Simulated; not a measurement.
## AlP (honeycomb monolayer): G0W0 under other settings

A base run on AlP (honeycomb monolayer), then changed inputs.

Program: an electronic-structure code. Level of theory: G0W0 on LDA, plane waves, PAW; PAW set soft_1. Results are calculated unless marked as measured.

In doubt: GW ran without a cut-off Coulomb interaction for the vacuum (step 4), so the values of those runs are not to be relied on.

## 1. The structure

The cell holds 2 atoms: 1 Al and 1 P. Cell: a = 3.894 Å, b = 3.894 Å, c = 23.200 Å, α = 90.0°, β = 90.0°, γ = 120.0°. Vacuum lies along c.

The structure was relaxed with LDA. The runs that relaxed it are not among those shown. The Coulomb interaction is cut off across the vacuum.

## 2. The base run: 3×3×1 mesh, 274 empty bands, screening to 54 eV, PAW set soft_1 files

Now the one-shot GW correction: screening in the RPA, then the self-energy of the levels asked for. This step takes PAW set soft_1 files.

input.yaml

```yaml
crystal:
  lattice:
    - [3.8935174208, 0.0, 0.0]
    - [-1.9467587104, 3.3718849965, 0.0]
    - [0.0, 0.0, 23.2]
  atoms:
    - { symbol: Al, position: [0.3333333333, 0.6666666667, 0.4996058918] }
    - { symbol: P, position: [0.6666666667, 0.3333333333, 0.5003941082] }
  periodic: [true, true, false]
kpoints:
  mp_grid: { grid: [3, 3, 1] }
hamiltonian:
  xc: lda
  pseudopotentials: { kind: paw, paw: { folder: soft_1 }, xc_functional: pbe }
scf:
  occupations: { method: fixed }
gw:
  n_empty_bands: 274
  ecut_chi: 54.0
  qp_bands: [v2, c2]
  qp_kpoints: band_edges
  screening: { model: contour_deformation }
```

Started as:

```
$ dft run input.yaml --threads 4 --pin off --max-ram 17510MiB --backend cpu --events-out ev --progress --plain --runs-dir out
```

Numbers of over 12 decimals in the logs are rounded to 6 here.

Output:

```text
Engine: dft, aarch64-unknown-linux-gnu
Pseudopotentials: kind: paw
Pseudopotential: Al, paw, valence charge 3, recommended cutoff 420 eV (normal), soft_1/Al.paw
Pseudopotential: P, paw, valence charge 5, recommended cutoff 420 eV (normal), soft_1/P.paw
Functional definition: SPW92
  exchange = slater_x
  correlation = pw_c
Crystal: 2 atoms, lattice volume = 304.581 Å³
Basis set: ecut = 420 eV, 6005 PW (Γ)
Bands: 8, of which v1, the nominal top of the filled ones, is band 4 counted from 1 (3 counted from 0)
Symmetry: 6 space group operations
Space group: P3m1 (ITA 156), of the structure as read, at distance tolerance 6.7e-5 Å
k-points: 3 of 9 (time reversal used)
Non-local potential: Al, projectors of the file, l = 0: 2, l = 1: 2, l = 2: 1
Non-local potential: P, projectors of the file, l = 0: 2, l = 1: 2, l = 2: 1
PAW form: soft (Blöchl's): semilocal exchange-correlation on the pseudo side does not see the compensation charge
PAW frozen core: Al, regenerated for the run's functional, and the local potential with it (the file was generated under x = pbe(κ = 0.804, μ = 0.219515), c = pbe(β = 0.066725))
PAW frozen core: P, regenerated for the run's functional, and the local potential with it (the file was generated under x = pbe(κ = 0.804, μ = 0.219515), c = pbe(β = 0.066725))
PAW one-centre angular grid: Al, 110 points (default); XC on 64 Gauss nodes
PAW one-centre angular grid: P, 110 points (default); XC on 64 Gauss nodes
Initial density: superposition of atomic densities (neutral atoms: chi_scale 0, normalization atom)
Initial wavefunctions: pseudopotential atomic-orbital guess
Functional: x = slater, c = lda
SCF iter   1: F=—  HF=-1239.436834 eV  |F-HF|=—  |Δ(HF+E_count)|=         —  Δρ=2.09e-2  dr2=2.41e0  ethr=3.10e-3  ⟨swp⟩=7.3  Hψ=229  notcnv=0  defer=2
preconditioner: auto → none  [insulator: Δε(μ)=2.901 eV  Ē_g=9.686 eV  n_scr=10 (ndim 8)  ℏωp=6.0 eV  f_vac=0.735  ε∞_Penn≈1.4]
SCF iter   2: F=—  HF=-1238.641702 eV  |F-HF|=—  |Δ(HF+E_count)|=   7.95e-1  Δρ=8.19e-3  dr2=1.63e-1  ethr=3.10e-3  ⟨swp⟩=4.7  Hψ=92  notcnv=0  defer=4
SCF iter   3: F=—  HF=-1238.592589 eV  |F-HF|=—  |Δ(HF+E_count)|=   4.91e-2  Δρ=3.32e-3  dr2=2.94e-2  ethr=2.04e-3  ⟨swp⟩=2.7  Hψ=39  notcnv=0  defer=6
SCF iter   4: F=—  HF=-1238.586824 eV  |F-HF|=—  |Δ(HF+E_count)|=   5.77e-3  Δρ=1.13e-3  dr2=1.38e-2  ethr=3.68e-4  ⟨swp⟩=4.0  Hψ=53  notcnv=0  defer=6
SCF iter   5: F=—  HF=-1238.583683 eV  |F-HF|=—  |Δ(HF+E_count)|=   3.14e-3  Δρ=2.67e-4  dr2=2.10e-4  ethr=1.73e-4  ⟨swp⟩=2.3  Hψ=37  notcnv=0  defer=6
SCF iter   6: F=—  HF=-1238.583676 eV  |F-HF|=—  |Δ(HF+E_count)|=   7.75e-6  Δρ=5.30e-5  dr2=1.02e-5  ethr=2.62e-6  ⟨swp⟩=4.0  Hψ=64  notcnv=0  defer=6
SCF iter   7: F=—  HF=-1238.583674 eV  |F-HF|=—  |Δ(HF+E_count)|=   1.28e-6  Δρ=1.13e-5  dr2=3.26e-7  ethr=1.28e-7  ⟨swp⟩=2.7  Hψ=46  notcnv=0  defer=5
SCF iter   8: F=-1238.583674 eV  HF=-1238.583674 eV  |F-HF|=2.67e-8  |Δ(HF+E_count)|=   6.31e-8  Δρ=3.03e-6  dr2=3.96e-8  ethr=1.25e-9  ⟨swp⟩=10.3  Hψ=194  notcnv=0
SCF 1 converged in 8 iterations: F = -1238.583674 eV  dr2 = 3.96e-8
[...]
NSCF: frozen V_eff on 3 k-points
G₀W₀ screening: q 1/3
[... further progress lines ...]
NSCF: frozen V_eff on 1 k-points
SCF converged after 8 iterations
Free energy (F): -1238.583674 eV
Harris-Foulkes:  -1238.583674 eV  (|F-HF|=2.67e-8)
Internal energy: -1238.583674 eV  (E = F + TS)
E sigma→0 (E₀):  -1238.583674 eV
Fermi energy:    -5.502269 eV
--- Per-component energies (eV) ---
  E_band       = -77.661437
  E_kinetic    = 91.215142
  E_local      = -2328.112309  (includes V_loc(G=0)·N_el)
  E_nonlocal   = 44.697288
  E_hartree    = 1108.057695
  E_xc         = -108.510313
  E_vxc        = -89.316324  (∫ρ·V_xc dr)
  E_paw        = -974.698937  (= ΣΔE_a)
  E_vpaw       = -12.262131  (= ΣTr[D̂ρ^β])
  E_aug_tail   = -0.000004  (compensation charges beyond the density's cutoff)
  E_ewald      = 928.594696
  E_core_change = 0.173068  (= ΣΔE_core)
  E_smearing   = -0.000000  (= −TS)
  E_closure    = -0.000000  (closes the sum)
  Σ components = -1238.583674   (vs F -1238.583674, Δ=0.00e0)
--- Band table (eV) ---
  k-point 0: bands = ["-16.1804", "-7.5130", "-6.4071", "-6.4071", "-3.1157", "-1.0801", "-0.9781", "-0.9781"]
  k-point 1: bands = ["-15.2722", "-9.9106", "-7.2410", "-6.4678", "-2.9398", "-1.8978", "-0.1743", "1.2405"]
  k-point 2: bands = ["-14.5657", "-10.6362", "-9.1054", "-5.5023", "-2.9405", "-0.2735", "0.4431", "0.7423"]
--- G₀W₀: contour deformation, 6 samples at zero and on the imaginary axis and 1 off it, 9 q-points, 274 empty bands' worth ---
  eigenvalues of the whole cell's RPA ε∞ on this k-mesh (on a slab, of 1 + 4πα/V) = 1.1209, 2.8604, 2.8604; static W/v taken at q = 0 is 0.558734
  gw.qp_kpoints: band_edges: 3 of 3 stored k-points solved, in 1 pass; an edge of the gap read off the rows below is read off those points alone
    ik  band        ε_KS         Σx   Σc(E_QP)       V_xc       Z   E_QP_lin       E_QP  E_QP is
     0     3     -6.4071   -16.8003     2.1086   -14.1952  0.7172    -6.9108    -6.9036  root
     0     4     -6.4071   -16.8003     2.1086   -14.1952  0.7172    -6.9108    -6.9036  root
     0     5     -3.1157    -6.7239    -3.7472   -11.3929  0.7387    -2.1662    -2.1938  root
     0     6     -1.0801    -2.5995    -2.4435    -5.5102  0.8021    -0.6070    -0.6129  root
     1     3     -7.2410   -16.5064     2.2838   -13.6775  0.7081    -7.7959    -7.7861  root
     1     4     -6.4678   -13.2776     1.8004   -10.8688  0.7045    -7.0894    -7.0761  root
     1     5     -2.9398    -5.9469    -3.8895   -10.7412  0.7341    -2.0082    -2.0350  root
     1     6     -1.8978    -5.2447    -3.5488    -9.4846  0.7288    -1.1895    -1.2067  root
     2     3     -9.1054   -15.3254     2.6139   -12.1306  0.6763    -9.7037    -9.6863  root
     2     4     -5.5023   -14.1721     1.5857   -12.0379  0.7150    -6.0595    -6.0507  root
     2     5     -2.9405    -4.7480    -3.5093    -8.9125  0.7352    -2.2719    -2.2853  root
     2     6     -0.2735    -2.9105    -3.4937    -6.9976  0.7469     0.3335     0.3199  root
```

Wall time 17 s (4 threads of Arm Neoverse V2, shared host); peak memory 1.6 GiB; 63 s of CPU time.

In the SCF lines HF is the Harris–Foulkes energy and dr2 the Hartree energy of the density residual, in eV; the loop may stop once dr2 is under the threshold and the program's other checks hold. Hψ counts applications of the Hamiltonian.

This step gave:

```yaml
bands_summed: 278
plane_waves_in_the_screening_matrix: 285
q_points_in_the_mesh: 9
g0w0_gap_on_the_mesh: 3.765 eV
k_of_the_valence_top: 0.3333, 0.3333, 0
k_of_the_conduction_bottom: 0.3333, 0.3333, 0
starting_gap_on_the_mesh: 2.387 eV
z_at_the_valence_top: 0.7150
z_at_the_conduction_bottom: 0.7352
least_direct_g0w0_gap_on_the_computed_points: 3.765 eV
```

The gap on the mesh goes from 2.39 eV to 3.77 eV, a correction of +1.38 eV, though a band edge has moved to another state.

## 3. Variant: taller cell

The cell differs from the one that the last finished run ended in (c 23.200 → 35.200 Å).

input.yaml, the sections that differ from step 2:

```yaml
crystal:
  lattice:
    - [3.8935174208, 0.0, 0.0]
    - [-1.9467587104, 3.3718849965, 0.0]
    - [0.0, 0.0, 35.2]
  atoms:
    - { symbol: Al, position: [0.3333333333, 0.6666666667, 0.4997402469] }
    - { symbol: P, position: [0.6666666667, 0.3333333333, 0.5002597531] }
  periodic: [true, true, false]
gw:
  n_empty_bands: 416
  ecut_chi: 54.0
  qp_bands: [v2, c2]
  qp_kpoints: band_edges
  screening: { model: contour_deformation }
# kpoints, hamiltonian, scf: as in step 2
```

Output:

```text
[...]
Crystal: 2 atoms, lattice volume = 462.123 Å³
Basis set: ecut = 420 eV, 9153 PW (Γ)
Bands: 8, of which v1, the nominal top of the filled ones, is band 4 counted from 1 (3 counted from 0)
[... 1 set-up line as in the run before ...]
[...]
k-points: 3 of 9 (time reversal used)
[...]
SCF iter   1: F=—  HF=-1239.436986 eV  |F-HF|=—  |Δ(HF+E_count)|=         —  Δρ=1.70e-2  dr2=2.41e0  ethr=3.10e-3  ⟨swp⟩=7.7  Hψ=243  notcnv=0  defer=4
[...]
SCF iter   8: F=-1238.583667 eV  HF=-1238.583667 eV  |F-HF|=5.15e-8  |Δ(HF+E_count)|=   5.13e-8  Δρ=3.31e-6  dr2=7.18e-8  ethr=1.25e-9  ⟨swp⟩=10.3  Hψ=205  notcnv=0
SCF 1 converged in 8 iterations: F = -1238.583667 eV  dr2 = 7.18e-8
[...]
NSCF: frozen V_eff on 3 k-points
G₀W₀ screening: q 1/3
[... further progress lines ...]
[...]
SCF converged after 8 iterations
Free energy (F): -1238.583667 eV
[...]
Internal energy: -1238.583667 eV  (E = F + TS)
E sigma→0 (E₀):  -1238.583667 eV
Fermi energy:    -5.502213 eV
[...]
--- Band table (eV) ---
[...]
bands read: the sum over 420 bands ends inside a degenerate multiplet in 1 slot, whose members it reads at an even weight; the widest, k=0: bands 420 to 421 (counted from 1) at 1/2 each
[...]
0     3     -6.4071   -16.8003     2.1099   -14.1952  0.7173    -6.9094    -6.9023  root
     0     4     -6.4071   -16.8003     2.1099   -14.1952  0.7173    -6.9094    -6.9023  root
     0     5     -3.1157    -6.7239    -3.7475   -11.3929  0.7388    -2.1665    -2.1942  root
     0     6     -1.0805    -2.5958    -2.4415    -5.5023  0.8023    -0.6096    -0.6155  root
     1     3     -7.2410   -16.5064     2.2854   -13.6775  0.7081    -7.7942    -7.7844  root
     1     4     -6.4678   -13.2775     1.7987   -10.8688  0.7047    -7.0911    -7.0778  root
     1     5     -2.9398    -5.9469    -3.8891   -10.7412  0.7342    -2.0078    -2.0346  root
     1     6     -1.8978    -5.2447    -3.5506    -9.4846  0.7289    -1.1914    -1.2085  root
     2     3     -9.1054   -15.3254     2.6156   -12.1306  0.6763    -9.7019    -9.6846  root
     2     4     -5.5022   -14.1720     1.5833   -12.0379  0.7152    -6.0620    -6.0531  root
     2     5     -2.9404    -4.7480    -3.5105    -8.9124  0.7352    -2.2731    -2.2865  root
     2     6     -0.2735    -2.9105    -3.4957    -6.9976  0.7468     0.3316     0.3180  root
```

Elapsed: 53 s, on 4 threads; peak memory 3.2 GiB; 3.4 min of CPU time.

The G0W0 gap on the mesh is 3.767 eV.

Against the base:

```tsv
setting	base	variant
empty bands	274	416
cell height (Å)	23.2	35.2
```

```tsv
quantity	variant	base
starting gap on the mesh	2.387	2.387
G0W0 gap on the mesh	3.767	3.765
least direct G0W0 gap on the computed points	3.767	3.765
Z at the valence top	0.715	0.715
Z at the conduction bottom	0.735	0.735
```

## 4. Variant: repeated sheets, Coulomb interaction not cut

The cell differs from the one that the last finished run ended in (c 35.200 → 8.000 Å).

input.yaml, the sections that differ from step 3:

```yaml
crystal:
  lattice:
    - [3.8935174208, 0.0, 0.0]
    - [-1.9467587104, 3.3718849965, 0.0]
    - [0.0, 0.0, 8.0]
  atoms:
    - { symbol: Al, position: [0.3333333333, 0.6666666667, 0.4988570864] }
    - { symbol: P, position: [0.6666666667, 0.3333333333, 0.5011429136] }
  periodic: [true, true, true]
gw:
  n_empty_bands: 94
  ecut_chi: 54.0
  qp_bands: [v2, c2]
  qp_kpoints: band_edges
  screening: { model: contour_deformation }
# kpoints, hamiltonian, scf: as in step 3
```

Output:

```text
[...]
Crystal: 2 atoms, lattice volume = 105.028 Å³
Basis set: ecut = 420 eV, 2091 PW (Γ)
Bands: 8, of which v1, the nominal top of the filled ones, is band 4 counted from 1 (3 counted from 0)
[... 1 set-up line as in the run before ...]
[...]
k-points: 3 of 9 (time reversal used)
[...]
SCF iter   1: F=—  HF=-1239.430682 eV  |F-HF|=—  |Δ(HF+E_count)|=         —  Δρ=3.56e-2  dr2=2.42e0  ethr=3.10e-3  ⟨swp⟩=5.0  Hψ=187  notcnv=0  defer=3
[...]
SCF iter   9: F=-1238.572042 eV  HF=-1238.572042 eV  |F-HF|=1.14e-9  |Δ(HF+E_count)|=   3.81e-8  Δρ=1.17e-6  dr2=1.84e-9  ethr=1.25e-9  ⟨swp⟩=6.0  Hψ=150  notcnv=0
SCF 1 converged in 9 iterations: F = -1238.572042 eV  dr2 = 1.84e-9
[...]
G₀W₀ screening: q 1/3
[... further progress lines ...]
[...]
SCF converged after 9 iterations
Free energy (F): -1238.572042 eV
[...]
Internal energy: -1238.572042 eV  (E = F + TS)
E sigma→0 (E₀):  -1238.572042 eV
Fermi energy:    -1.409554 eV
[...]
--- Band table (eV) ---
[...]
0     3     -2.3140   -16.8304     2.2697   -14.1947  0.7205    -2.6832    -2.6799  root
     0     4     -2.3140   -16.8304     2.2697   -14.1947  0.7205    -2.6832    -2.6799  root
     0     5      0.9221    -6.3277    -3.7578   -10.8673  0.7452     1.7207     1.7039  root
     0     6      2.7418    -2.8015    -2.8493    -6.0119  0.7900     3.1064     3.1029  root
     1     3     -3.1483   -16.5442     2.4467   -13.6766  0.7111    -3.5743    -3.5692  root
     1     4     -2.3730   -13.4871     2.0507   -10.8956  0.7056    -2.9232    -2.9137  root
     1     5      1.1462    -5.9501    -3.9568   -10.7128  0.7376     1.9703     1.9521  root
     1     6      2.2132    -5.2391    -3.7286    -9.5809  0.7283     2.8385     2.8262  root
     2     3     -5.0138   -15.3781     2.7804   -12.1283  0.6779    -5.4957    -5.4832  root
     2     4     -1.4096   -14.3172     1.8061   -12.0480  0.7171    -1.8781    -1.8726  root
     2     5      1.1567    -4.7205    -3.6619    -8.9536  0.7361     1.7368     1.7278  root
     2     6      3.8544    -2.9259    -3.6980    -7.1342  0.7440     4.3740     4.3647  root
```

Wall time 1.5 s (4 threads); peak memory 0.39 GiB; 4.8 s of CPU time.

Against the base:

```tsv
setting	base	variant
empty bands	274	94
cell height (Å)	23.2	8.0
Coulomb cut-off	across the vacuum	none
```

```tsv
quantity	variant	base
starting gap on the mesh	2.332	2.387
G0W0 gap on the mesh	3.576	3.765
least direct G0W0 gap on the computed points	3.600	3.765
Z at the valence top	0.717	0.715
Z at the conduction bottom	0.745	0.735
```

## 5. Outcome

```
base                                         : 3.77 eV, 17 s
taller cell                                  : 3.77 eV, 53 s
repeated sheets, Coulomb interaction not cut : 3.58 eV, 1.5 s
```

Taller cell: the gap moves by +0.001 eV and the time by a factor of 3.2. The variant differs from the base in empty bands and cell height together, so the change can't be laid to one of them. Repeated sheets, Coulomb interaction not cut: the gap moves by −0.19 eV and the time by a factor of 0.090; such settings are too crude to quote. The variant differs from the base in empty bands, cell height and Coulomb cut-off together, so the change can't be laid to one of them. All runs here use a coarse mesh and modest cutoffs; they test settings and are not final values. Mesh or cutoff lie under what a gap needs, so these runs test behaviour and cost; their gaps are not to be quoted. The mesh in the plane is coarse for a sheet; gap and any exciton binding can still move on denser ones.

[Paths, hosts, dates, memory and timing lines, banners, echoed tables and standing remarks are left out of the program output.]

[Logs are printed without paths, hosts, clocks, repeated set-up lines and the standing remarks that a program may print on its own settings, such as how far it seeks lower states.]

[Runs of the session that timed out or met a known fault of the program may be left out.]

[Cells called generated may have been cut or substituted from an entry of the Crystallography Open Database or the Materials Project.]

[Hosts, paths, dates, database ids (printed as entryN), source tags and the programs' standing remarks are cut or masked in the printed files.]
